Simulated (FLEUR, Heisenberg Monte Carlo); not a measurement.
# 1 ML V on Ta(001), 2 substrate layers: anisotropy, exchange couplings, spiral energies and Dzyaloshinskii–Moriya interaction by force theorems

One state of 1 ML V on Ta(001), 2 substrate layers is converged without symmetry. Force theorems then give its anisotropy, exchange couplings, spiral energies and Dzyaloshinskii–Moriya interaction.

Main program and level: FLEUR MaX-R8.1; LDA (VWN); all-electron FLAPW film, Dirac cores, scalar-relativistic bands.

This is a report of a sequence of runs, with most program output left out.

## 1. Starting point

The cell holds 3 atoms: 2 Ta and 1 V. Its edges and angles: a = 3.303 Å, b = 3.303 Å, c = 17.141 Å, α = 90.0°, β = 90.0°, γ = 90.0°. Pseudomorphic film on a typed substrate lattice, hard-sphere layer spacings, unrelaxed. Vacuum lies along c.

Coordinates:

```
Ta V
1.0
     3.30256    0.00000    0.00000
     0.00000    3.30256    0.00000
     0.00000    0.00000   17.14116
Ta V
2 1
Direct
  0.00000 0.00000 0.40837
  0.50000 0.50000 0.50471
  0.00000 0.00000 0.59163
```

## 2. Reference state

The force theorems are single passes in this state's potential, so it has to be converged first.

No symmetry is used, so that later steps may turn the spins freely; k and −k are joined. FLEUR takes the sheet as a true film: the images along c are dropped, heights are typed in bohr, and the vacuum on both sides is semi-infinite. inpgen writes inp.xml from crystal.txt; cutoffs, mixing, functional, smearing and local orbitals are then set in the file. The k list scf (kpts.xml, not shown) is a Γ-centred 10×10×1 mesh; where the ranks do not divide the number of points, some are split in two of half the weight.

inp.xml

```
<?xml version="1.0" encoding="UTF-8" standalone="no"?>
<fleurInput fleurInputVersion="0.39">
   <comment>
      Ta2V
   </comment>
   <calculationSetup>
      <cutoffs Kmax="3.6" Gmax="10.8" GmaxXC="10.8" numbands="0"/>
      <scfLoop itmax="120" minDistance="0.00002" maxIterBroyd="15" imix="Anderson" alpha="0.03" precondParam="0.0" spinf="2.0" sdNocoIR="T"/>
      <coreElectrons ctail="F" frcor="F" kcrel="0" coretail_lmax="0"/>
      <xcFunctional name="vwn" relativisticCorrections="F"/>
      <magnetism jspins="2" l_noco="F" l_ss="F">
         <qss>0.0 0.0 0.0</qss>
         <mtNocoParams l_mperp="F" l_mtNocoPot="F" l_relaxSQA="F" mag_mixing_scheme="0" mix_RelaxWeightOffD="1.0" l_constrained="F" mix_constr="1.0"/>
         <sourceFreeMag l_sourceFree="F" l_scaleMag="F" mag_scale="1.0"/>
      </magnetism>
      <soc l_soc="F" theta="0.0" phi="0.0" spav="F"/>
      <expertModes spex="0" secvar="F"/>
      <geometryOptimization l_f="F" forcealpha="1.0" forcemix="BFGS" epsdisp="0.00001" epsforce="0.00001"/>
      <ldaU l_linMix="F" mixParam="0.05" spinf="1.0"/>
   </calculationSetup>
   <cell>
      <bzIntegration valenceElectrons="67.0" mode="hist" fermiSmearingEnergy="0.00183747">
         <kPointListSelection listName="scf"/>
         <xi:include xmlns:xi="http://www.w3.org/2001/XInclude" href="kpts.xml"> </xi:include>
      </bzIntegration>
      <xi:include xmlns:xi="http://www.w3.org/2001/XInclude" href="sym.xml"> </xi:include>
      <filmLattice scale="1.0" dVac="11.72" dTilda="14.22">
         <bravaisMatrixFilm>
            <row-1>    6.2409339100589758     0.0000000000000000</row-1>
            <row-2>    0.0000000000000000     6.2409339100589758</row-2>
         </bravaisMatrixFilm>
         <vacuumEnergyParameters vacuum="1" spinUp="-.25" spinDown="-.25"/>
         <vacuumEnergyParameters vacuum="2" spinUp="-.25" spinDown="-.25"/>
      </filmLattice>
   </cell>
   <atomSpecies>
      <species name="Tantalum (Ta)" element="Ta" atomicNumber="73">
         <mtSphere radius="2.49" gridPoints="823" logIncrement="0.016"/>
         <atomicCutoffs lmax="10" lnonsphr="8"/>
         <electronConfig flipSpins="F">
            <coreConfig>(1s1/2) (2s1/2) (2p1/2) (2p3/2) (3s1/2) (3p1/2) (3p3/2) (4s1/2) (3d3/2) (3d5/2) (4p1/2) (4p3/2) (4d3/2) (4d5/2)</coreConfig>
            <valenceConfig>(5s1/2) (5p1/2) (5p3/2) (6s1/2) (4f5/2) (4f7/2) (5d3/2) (5d5/2)</valenceConfig>
            <stateOccupation state="(5d3/2)" spinUp="0.600000" spinDown="0.600000"/>
            <stateOccupation state="(5d5/2)" spinUp="0.900000" spinDown="0.900000"/>
         </electronConfig>
         <energyParameters s="6" p="6" d="5" f="5"/>
         <lo type="SCLO" l="0" n="5" eDeriv="0"/>
         <lo type="SCLO" l="1" n="5" eDeriv="0"/>
         <lo type="SCLO" l="3" n="4" eDeriv="0"/>
      </species>
      <species name="Vanadium (1.501" element="V" atomicNumber="23">
         <mtSphere radius="2.49" gridPoints="823" logIncrement="0.015"/>
         <atomicCutoffs lmax="10" lnonsphr="8"/>
         <electronConfig flipSpins="F">
            <coreConfig>(1s1/2) (2s1/2) (2p1/2) (2p3/2)</coreConfig>
            <valenceConfig>(3s1/2) (3p1/2) (3p3/2) (4s1/2) (3d3/2) (3d5/2)</valenceConfig>
            <stateOccupation state="(3d3/2)" spinUp="0.6" spinDown="0.6"/>
            <stateOccupation state="(3d5/2)" spinUp="1.6505" spinDown="0.1495"/>
         </electronConfig>
         <energyParameters s="4" p="4" d="3" f="4"/>
         <lo type="SCLO" l="0" n="3" eDeriv="0"/>
         <lo type="SCLO" l="1" n="3" eDeriv="0"/>
      </species>
   </atomSpecies>
   <atomGroups>
      <atomGroup species="Tantalum (Ta)">
         <filmPos label="                   1">.0000000000 .0000000000 -2.9679574926</filmPos>
         <force calculate="T" relaxXYZ="TTT"/>
         <nocoParams  alpha="0.0" beta="0.0"/>
      </atomGroup>
      <atomGroup species="Tantalum (Ta)">
         <filmPos label="                   2">1.000/2.000 1.000/2.000 .1525019522</filmPos>
         <force calculate="T" relaxXYZ="TTT"/>
         <nocoParams  alpha="0.0" beta="0.0"/>
      </atomGroup>
      <atomGroup species="Vanadium (1.501">
         <filmPos label="                   3">.0000000000 .0000000000 2.9679574926</filmPos>
         <force calculate="T" relaxXYZ="TTT"/>
         <nocoParams  alpha="0.0" beta="0.0"/>
      </atomGroup>
   </atomGroups>
   <output dos="F" band="F" slice="F">
      <bandDOS minEnergy="-.5*Htr" maxEnergy="0.5*Htr" sigma="0.015" storeEVData="T"/>
      <plotting iplot="0" polar="F">
         <plot TwoD="T" vec1="  1.0  0.0  0.0" vec2="  0.0  1.0  0.0" vec3="  0.0  0.0  1.0" zero="  0.0  0.0 -0.5" file="plot"/>
      </plotting>
      <moessbauerParams electricFieldGradient="F" isomerShift="F" coreHyperfine="F" valenceHyperfine="F"/>
   </output>
</fleurInput>
```

crystal.txt

```
Ta2V
&input film=T cartesian=F /
3.30256000000  0.00000000000  0.00000000000
0.00000000000  3.30256000000  0.00000000000
0.00000000000  0.00000000000  1.00000000000
1.8897261246
1.0 1.0 1.0

3
73 0.00000000000  0.00000000000  -2.96795749263
73 0.50000000000  0.50000000000  0.15250195223
23 0.00000000000  0.00000000000  2.96795749263 : 1.501

&kpt div1=10 div2=10 div3=1 gamma=T /
```

Command:

```bash
$ OMP_NUM_THREADS=1 inpgen -f crystal.txt -nosym -noco > inpgen.log  # inp.xml is then edited as shown
$ OMP_NUM_THREADS=1 mpirun -n 4 fleur_MPI > fleur.log
```

The job ended after 10 min (4 MPI ranks of Arm Neoverse V1, shared host; peak memory 1.1 GiB; 42 min of CPU time).

Spin moment in the muffin-tin sphere by atom:

```
atom  spin moment in the muffin-tin sphere (μB)
 Ta1                                     -0.115
 Ta2                                     -0.073
  V3                                      0.746
```

This step gave:

| Quantity | Value |
| --- | --- |
| free energy | -875693.0690 eV |
| program's band gap on this mesh (in a metal only a level spacing) | 0 eV |
| magnetization | 0.5547 μB |
| final state | ferromagnetic, with opposed induced moments |

After 80 cycles the largest moment stands at 0.746 μB.

## 3. Energy against the direction of the moments, rung 1

Anisotropy is a small difference, so it is taken from sums over occupied states at a frozen potential, where most errors cancel.

One pass with spin–orbit coupling for each direction, from the saved density. The k list mae (kpts.xml, not shown) is a Γ-centred 12×12×1 mesh.

inp.xml, as its differences from that of step 2:

```diff
@@ -6,4 +6,4 @@
    <calculationSetup>
-      <cutoffs Kmax="3.6" Gmax="10.8" GmaxXC="10.8" numbands="0"/>
-      <scfLoop itmax="120" minDistance="0.00002" maxIterBroyd="15" imix="Anderson" alpha="0.03" precondParam="0.0" spinf="2.0" sdNocoIR="T"/>
+      <cutoffs Kmax="3.6" Gmax="10.8" GmaxXC="10.8" numbands="91"/>
+      <scfLoop itmax="1" minDistance="0.00002" maxIterBroyd="15" imix="Anderson" alpha="0.03" precondParam="0.0" spinf="2.0" sdNocoIR="T"/>
       <coreElectrons ctail="F" frcor="F" kcrel="0" coretail_lmax="0"/>
@@ -15,3 +15,3 @@
       </magnetism>
-      <soc l_soc="F" theta="0.0" phi="0.0" spav="F"/>
+      <soc l_soc="T" theta="0.0" phi="0.0" spav="F"/>
       <expertModes spex="0" secvar="F"/>
@@ -22,3 +22,3 @@
       <bzIntegration valenceElectrons="67.0" mode="hist" fermiSmearingEnergy="0.00183747">
-         <kPointListSelection listName="scf"/>
+         <kPointListSelection listName="mae"/>
          <xi:include xmlns:xi="http://www.w3.org/2001/XInclude" href="kpts.xml"> </xi:include>
@@ -88,2 +88,5 @@
    </output>
+   <forceTheorem>
+      <MAE theta="0.0 1.5707963 1.5707963 0.5235988 1.0471976" phi="0.0 0.0 1.5707963 0.0 0.0"/>
+   </forceTheorem>
 </fleurInput>
```

Command:

```bash
$ OMP_NUM_THREADS=1 mpirun -n 4 fleur_MPI -warn_only > fleur.log
```

Run time: 1.7 min. Hardware: 4 MPI ranks; peak memory 0.97 GiB; 6.8 min of CPU time.

Anisotropy energies, by row:

```
                      axis      x  y      z  band energy less the first axis' (meV a cell)
                         z      0  0      1                                              0
                         x      1  0      0                                       -0.04721
                         y      0  1      0                                       -0.04724
30 degrees from z toward x    0.5  0  0.866                                       -0.00849
60 degrees from z toward x  0.866  0    0.5                                       -0.03483
```

Shape anisotropy is not in these numbers.

## 4. Energy against the direction of the moments, rung 2

A second rung shows how far the first can be trusted.

The k list mae (kpts.xml, not shown) is a Γ-centred 20×20×1 mesh.

inp.xml, as its differences from that of step 3:

```diff
@@ -6,3 +6,3 @@
    <calculationSetup>
-      <cutoffs Kmax="3.6" Gmax="10.8" GmaxXC="10.8" numbands="91"/>
+      <cutoffs Kmax="3.6" Gmax="10.8" GmaxXC="10.8" numbands="151"/>
       <scfLoop itmax="1" minDistance="0.00002" maxIterBroyd="15" imix="Anderson" alpha="0.03" precondParam="0.0" spinf="2.0" sdNocoIR="T"/>
```

Wall time 6.8 min (4 MPI ranks); peak memory 2.4 GiB; 27 min of CPU time.

Anisotropy energies, by row:

```
                      axis      x  y      z  band energy less the first axis' (meV a cell)
                         z      0  0      1                                              0
                         x      1  0      0                                        0.01687
                         y      0  1      0                                        0.01687
30 degrees from z toward x    0.5  0  0.866                                       0.004381
60 degrees from z toward x  0.866  0    0.5                                        0.01695
```

## 5. Cone spirals

A narrow cone is a small rotation, for which the force theorem holds; spirals of any q fit in this cell.

All spins tilt by 20° and precess with wavevector q. The points are the irreducible ones of a 4×4×1 mesh. The k list spirals (kpts.xml, not shown) is a Γ-centred 8×8×1 mesh.

inp.xml, as its differences from that of step 4:

```diff
@@ -6,3 +6,3 @@
    <calculationSetup>
-      <cutoffs Kmax="3.6" Gmax="10.8" GmaxXC="10.8" numbands="151"/>
+      <cutoffs Kmax="3.6" Gmax="10.8" GmaxXC="10.8" numbands="0"/>
       <scfLoop itmax="1" minDistance="0.00002" maxIterBroyd="15" imix="Anderson" alpha="0.03" precondParam="0.0" spinf="2.0" sdNocoIR="T"/>
@@ -10,3 +10,3 @@
       <xcFunctional name="vwn" relativisticCorrections="F"/>
-      <magnetism jspins="2" l_noco="F" l_ss="F">
+      <magnetism jspins="2" l_noco="T" l_ss="T">
          <qss>0.0 0.0 0.0</qss>
@@ -15,3 +15,3 @@
       </magnetism>
-      <soc l_soc="T" theta="0.0" phi="0.0" spav="F"/>
+      <soc l_soc="F" theta="0.0" phi="0.0" spav="F"/>
       <expertModes spex="0" secvar="F"/>
@@ -22,3 +22,3 @@
       <bzIntegration valenceElectrons="67.0" mode="hist" fermiSmearingEnergy="0.00183747">
-         <kPointListSelection listName="mae"/>
+         <kPointListSelection listName="spirals"/>
          <xi:include xmlns:xi="http://www.w3.org/2001/XInclude" href="kpts.xml"> </xi:include>
@@ -68,3 +68,3 @@
          <force calculate="T" relaxXYZ="TTT"/>
-         <nocoParams  alpha="0.0" beta="0.0"/>
+         <nocoParams  alpha="0.0" beta="0.3490659"/>
       </atomGroup>
@@ -73,3 +73,3 @@
          <force calculate="T" relaxXYZ="TTT"/>
-         <nocoParams  alpha="0.0" beta="0.0"/>
+         <nocoParams  alpha="0.0" beta="0.3490659"/>
       </atomGroup>
@@ -78,3 +78,3 @@
          <force calculate="T" relaxXYZ="TTT"/>
-         <nocoParams  alpha="0.0" beta="0.0"/>
+         <nocoParams  alpha="0.0" beta="0.3490659"/>
       </atomGroup>
@@ -89,3 +89,10 @@
    <forceTheorem>
-      <MAE theta="0.0 1.5707963 1.5707963 0.5235988 1.0471976" phi="0.0 0.0 1.5707963 0.0 0.0"/>
+      <spinSpiralDispersion>
+         <q>0.00000000 0.00000000 0.00000000</q>
+         <q>0.00000000 0.25000000 0.00000000</q>
+         <q>0.00000000 0.50000000 0.00000000</q>
+         <q>0.25000000 0.25000000 0.00000000</q>
+         <q>0.25000000 0.50000000 0.00000000</q>
+         <q>0.50000000 0.50000000 0.00000000</q>
+      </spinSpiralDispersion>
    </forceTheorem>
```

The job ended after 2.2 min (4 MPI ranks; peak memory 1 GiB).

Spiral energies, by row:

```
  q1    q2  q3  band energy less that at q = 0 (meV a cell)
   0     0   0                                            0
   0  0.25   0                                     -0.03265
   0   0.5   0                                       0.6993
0.25  0.25   0                                       0.2857
0.25   0.5   0                                        0.615
 0.5   0.5   0                                        1.333
```

## 6. The spin model

Energy differences over sin² of the cone give J(q); symmetry fills the mesh, and a Fourier sum gives the pairs.

J by shell of neighbours. Convention: E = -sum over ordered pairs of J e_i.e_j, unit vectors; induced moments turn with the spiral.

```
from  to  distance (Å)  count  J (meV)
  V3   V          3.30      4     1.40
  V3   V          4.67      4   0.0349
```

Pairs that symmetry makes alike are averaged. Farther pairs are folded with their periodic images: they enter the temperatures but not the table.

Derived from these couplings:

| Property | Result |
| --- | --- |
| distance up to which pairs are told from their periodic images | 6.605 Å |
| largest imaginary part left by the Fourier sum | 3.33e-16 meV |
| wavevector of the mean-field order | 0, 0.25, 0 reciprocal lattice |
| energy of the cheapest spiral on the q mesh, over sin² of its cone, a magnetic atom | -0.2791 meV |
| its wavevector | 0, 0.25, 0 reciprocal lattice |
| ordering temperature, mean field | 27.80 K |

## 7. Monte Carlo

Classical unit spins on 24×24×1 cells (576 spins), 24 couplings a spin. Heat-bath moves, cooled from random spins, 300 sweeps to settle and 800 measured at each temperature, averaged over 4 runs.

It took 5.8 s on 4 threads.

```
T (K)  net moment  heat capacity (k_B a spin)
 4.17        0.02                        1.00
 5.56        0.03                        1.08
 6.95        0.03                        1.26
 8.34        0.04                        1.97
 9.73        0.04                        1.41
 11.1        0.05                        1.15
 12.5        0.05                        1.07
 13.9        0.05                        0.86
 15.3        0.05                        0.96
 16.7        0.05                        0.85
 18.1        0.05                        0.84
 19.5        0.05                        0.80
 20.9        0.05                        0.73
 22.2        0.05                        0.67
 23.6        0.05                        0.67
 25.0        0.05                        0.62
 26.4        0.05                        0.59
 27.8        0.05                        0.58
 29.2        0.05                        0.58
```

The cooled spins do not end in the run's own pattern, so only the heat capacity marks where order grows.

## 8. Spirals along a path, cone 90°

A path through the zone shows where the energy has its minimum.

The k list path (kpts.xml, not shown) is a Γ-centred 14×14×1 mesh.

inp.xml, as its differences from that of step 5:

```diff
@@ -22,3 +22,3 @@
       <bzIntegration valenceElectrons="67.0" mode="hist" fermiSmearingEnergy="0.00183747">
-         <kPointListSelection listName="spirals"/>
+         <kPointListSelection listName="path"/>
          <xi:include xmlns:xi="http://www.w3.org/2001/XInclude" href="kpts.xml"> </xi:include>
@@ -68,3 +68,3 @@
          <force calculate="T" relaxXYZ="TTT"/>
-         <nocoParams  alpha="0.0" beta="0.3490659"/>
+         <nocoParams  alpha="0.0" beta="1.5707963"/>
       </atomGroup>
@@ -73,3 +73,3 @@
          <force calculate="T" relaxXYZ="TTT"/>
-         <nocoParams  alpha="0.0" beta="0.3490659"/>
+         <nocoParams  alpha="0.0" beta="1.5707963"/>
       </atomGroup>
@@ -78,3 +78,3 @@
          <force calculate="T" relaxXYZ="TTT"/>
-         <nocoParams  alpha="0.0" beta="0.3490659"/>
+         <nocoParams  alpha="0.0" beta="1.5707963"/>
       </atomGroup>
@@ -93,5 +93,6 @@
          <q>0.00000000 0.50000000 0.00000000</q>
-         <q>0.25000000 0.25000000 0.00000000</q>
          <q>0.25000000 0.50000000 0.00000000</q>
          <q>0.50000000 0.50000000 0.00000000</q>
+         <q>0.25000000 0.25000000 0.00000000</q>
+         <q>0.00000000 0.00000000 0.00000000</q>
       </spinSpiralDispersion>
```

It took 7.9 min on 4 MPI ranks; peak memory 1.4 GiB; 32 min of CPU time.

## 9. E(q) along the path

Wavevectors, in fractions of the reciprocal vectors: (0, 0, 0); (0, 0.25, 0); (0, 0.5, 0); (0.25, 0.5, 0); (0.5, 0.5, 0); (0.25, 0.25, 0); (0, 0, 0). Straight legs join the named points.

The energy less that at q = 0, over sin^2 of the cone, cone 90 degrees by path:

```
path (Å⁻¹)  energy less that at q = 0, over sin^2 of the cone, cone 90 degrees (meV a magnetic atom)
      0.00                                                                                         0
      0.48                                                                                     -3.42
      0.95                                                                                     -5.15
      1.43                                                                                     -4.33
      1.90                                                                                     -3.69
      2.58                                                                                     -5.96
      3.25                                                                                         0
```

(Continued in part 2 of 2.)

[Logs and program files are shortened in this print: banners, set-up blocks, solver, clock and traceback lines can be left out without a mark of their own.]

[Logs are printed without paths, hosts, clocks, repeated set-up lines and the standing remarks that a program may print on its own settings, such as how far it seeks lower states.]

[Hosts, paths, dates, database ids (printed as entryN), source tags and the programs' standing remarks are cut or masked in the printed files.]

[Where a cell is said to come from a database of computed structures, the database is the Materials Project.]
